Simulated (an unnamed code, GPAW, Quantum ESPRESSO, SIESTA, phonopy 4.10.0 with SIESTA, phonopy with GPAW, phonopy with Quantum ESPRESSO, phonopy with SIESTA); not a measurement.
# AlSi3 (Pm-3m): modes at Γ in several programs, part 2 of 2

Wanted: relaxed cell and Γ modes of AlSi3 (Pm-3m), from more than one program.

Quantum ESPRESSO 7.5; DFT LDA, plane waves, GBRV ultrasoft pseudopotentials (first level; the others are named where they enter).

So far, highest optical zone-centre mode (no LO-TO term) (cm⁻¹): step 5 (from forces to phonons, Quantum ESPRESSO LDA (own cell)) 297; step 8 (force constants by phonopy, GPAW LDA (own cell)) 296; step 11 (force constants by phonopy, SIESTA LDA DZP) 305.

The structure was built from a prototype and need not be the compound's stable phase.

**12. The two compared: Quantum ESPRESSO LDA GBRV ultrasoft 40 (own cell) and SIESTA LDA DZP**

Worked out from the results:

| Quantity | Value |
| --- | --- |
| root-mean-square difference | 6.36 cm⁻¹ |
| largest difference | 7.78 cm⁻¹ |

Optical modes, paired by symmetry label. Frequencies side by side, by row:

```
q (reciprocal lattice)  mode  Quantum ESPRESSO LDA GBRV ultrasoft 40 (own cell) (cm⁻¹)  SIESTA LDA DZP (cm⁻¹)
                 0 0 0     1                                                    -45.32                 -41.45
                 0 0 0     2                                                    -45.32                 -41.45
                 0 0 0     3                                                    -45.32                 -41.45
                 0 0 0     7                                                     90.93                  97.69
                 0 0 0     8                                                     90.93                  97.69
                 0 0 0     9                                                     90.93                  97.69
                 0 0 0    10                                                     297.1                  304.8
                 0 0 0    11                                                     297.1                  304.8
                 0 0 0    12                                                     297.1                  304.8
```

The largest difference on the solved modes is 7.8 cm⁻¹, 2.6 % of the first level's highest frequency, on a mode that goes from 297 to 305 cm⁻¹.

**13. Displaced cells, GPAW LDA szp(dzp)**

Atomic orbitals (szp(dzp)) on a grid make a smaller and less complete basis than plane waves.

This step: DFT LDA, scalar-relativistic, numerical atomic orbitals (szp(dzp)), GPAW PAW setups (GPAW 26.7.0).

File forces.py:

```python
import os
import numpy as np
from ase.io import read, write
from gpaw import GPAW, FermiDirac
from glob import glob
from ase.parallel import parprint, world

def calculator(label):
    return GPAW(mode='lcao', basis='szp(dzp)', h=0.14, xc='LDA', kpts={'size': (12, 12, 12), 'gamma': True},
                occupations=FermiDirac(0.1), convergence={'density': 1e-7}, maxiter=200, txt=label + '.txt')

forces = []
for name in sorted(glob('POSCAR-*')):
    atoms = read(name, format='vasp')
    atoms.calc = calculator(name.replace('POSCAR', 'disp'))
    forces.append(atoms.get_forces())
    parprint(name, 'energy', round(atoms.get_potential_energy(), 6), 'eV  largest force', round(float(abs(forces[-1]).max()), 5), 'eV/A', flush=True)
if world.rank == 0:
    np.save('forces.npy', np.array(forces))
```

File POSCAR:

```
Al Si
 1.0000000000000000
     3.8493105999999999    0.0000000000000000    0.0000000000000000
     0.0000000000000000    3.8493105999999999    0.0000000000000000
     0.0000000000000000    0.0000000000000000    3.8493105999999999
 Al  Si 
   1   3
Direct
  0.0000000000000000  0.0000000000000000  0.0000000000000000
  0.0000000000000000  0.5000000000000000  0.5000000000000000
  0.5000000000000000  0.0000000000000000  0.5000000000000000
  0.5000000000000000  0.5000000000000000  0.0000000000000000
```

File displace.py:

```python
import phonopy
from phonopy.interface.calculator import read_crystal_structure, write_supercells_with_displacements

cell, info = read_crystal_structure('POSCAR', interface_mode='vasp')
ph = phonopy.Phonopy(cell, supercell_matrix=[1, 1, 1], primitive_matrix='P')
ph.generate_displacements(distance=0.02)
write_supercells_with_displacements('vasp', ph.supercell, ph.supercells_with_displacements)
ph.save('phonopy_disp.yaml')
print(len(ph.supercells_with_displacements), 'displaced supercells of', len(ph.supercell), 'atoms')
```

The run is started by

```
> python displace.py
> mpirun -n 4 gpaw python forces.py
```

The run was cut off at its time limit.

The time allotted to this level ran out, so this level gives no phonons.

**14. All levels side by side**

Results are set side by side.

Optical modes at the zone centre, no LO-TO term. Levels:

```
                                            level  volume (Å³/atom)  highest (cm⁻¹)  median (cm⁻¹)  lowest optical (cm⁻¹)  imaginary modes
Quantum ESPRESSO LDA GBRV ultrasoft 40 (own cell)             14.26           297.1           90.9                  -45.3                3
                          GPAW LDA 500 (own cell)             14.32           296.3             89                  -45.1                3
                                   SIESTA LDA DZP             14.26           304.8           97.7                  -41.5                3
```

The highest mode spans 296.3 to 304.8 cm⁻¹ over the rows.

**15. Outcome**

* space group after relaxation: Pm-3m
* highest and lowest optical mode, Quantum ESPRESSO LDA GBRV ultrasoft 40 (own cell): 297 and -45 cm⁻¹
* highest and lowest optical mode, GPAW LDA 500 (own cell): 296 and -45 cm⁻¹
* highest and lowest optical mode, SIESTA LDA DZP: 305 and -42 cm⁻¹
* highest optical zone-centre mode (no LO-TO term) (first level): 297.1 cm⁻¹

What this shows: With Quantum ESPRESSO LDA the optical modes of AlSi3 at the zone centre run from 45i to 297 cm⁻¹, so the structure is a saddle point at this level. In the first level's cell, SIESTA LDA DZP misses Quantum ESPRESSO LDA GBRV ultrasoft 40 by 2.1 % of its highest frequency (root mean square). Each in its own relaxed cell, GPAW LDA 500 misses Quantum ESPRESSO LDA GBRV ultrasoft 40 by 0.40 % of its highest frequency (root mean square). GPAW LDA 500 (own cell) and SIESTA LDA DZP stand 2.5 % apart by the same measure. Imaginary modes count as negative numbers here; near zero a small change of the force constants moves a frequency far, so these shares overstate differences in soft modes and another measure could rank the levels otherwise. Where modes are paired by rank, a crossing of modes can hide larger changes than these shares show. No phonons were obtained from GPAW LDA szp(dzp). Every level has imaginary modes at the zone centre, so this structure is a saddle point. These are harmonic frequencies at zero temperature: anharmonic shifts and linewidths and thermal expansion are left out. In a metal the frequencies hang on the k mesh and the smearing, most of all near Kohn anomalies. The runs are without spin polarisation, although the cell has an odd electron count or an open d or f shell, so a magnetic state was not tested. The unnamed code's run uses PAW files made for PBE under another functional. The structure is a hypothetical one, built on a prototype. The electrons are smeared by 0.1 eV in the forces, which acts like an electron temperature; in a metal or semimetal, modes can move by several per cent with it and with the k mesh.

[Host names and launcher messages were left out of these logs when they were recorded.]

[Logs are printed without paths, hosts, clocks, repeated set-up lines and the standing remarks that a program may print on its own settings, such as how far it seeks lower states.]

[Hosts, paths, dates, database ids (printed as entryN), source tags and the programs' standing remarks are cut or masked in the printed files.]
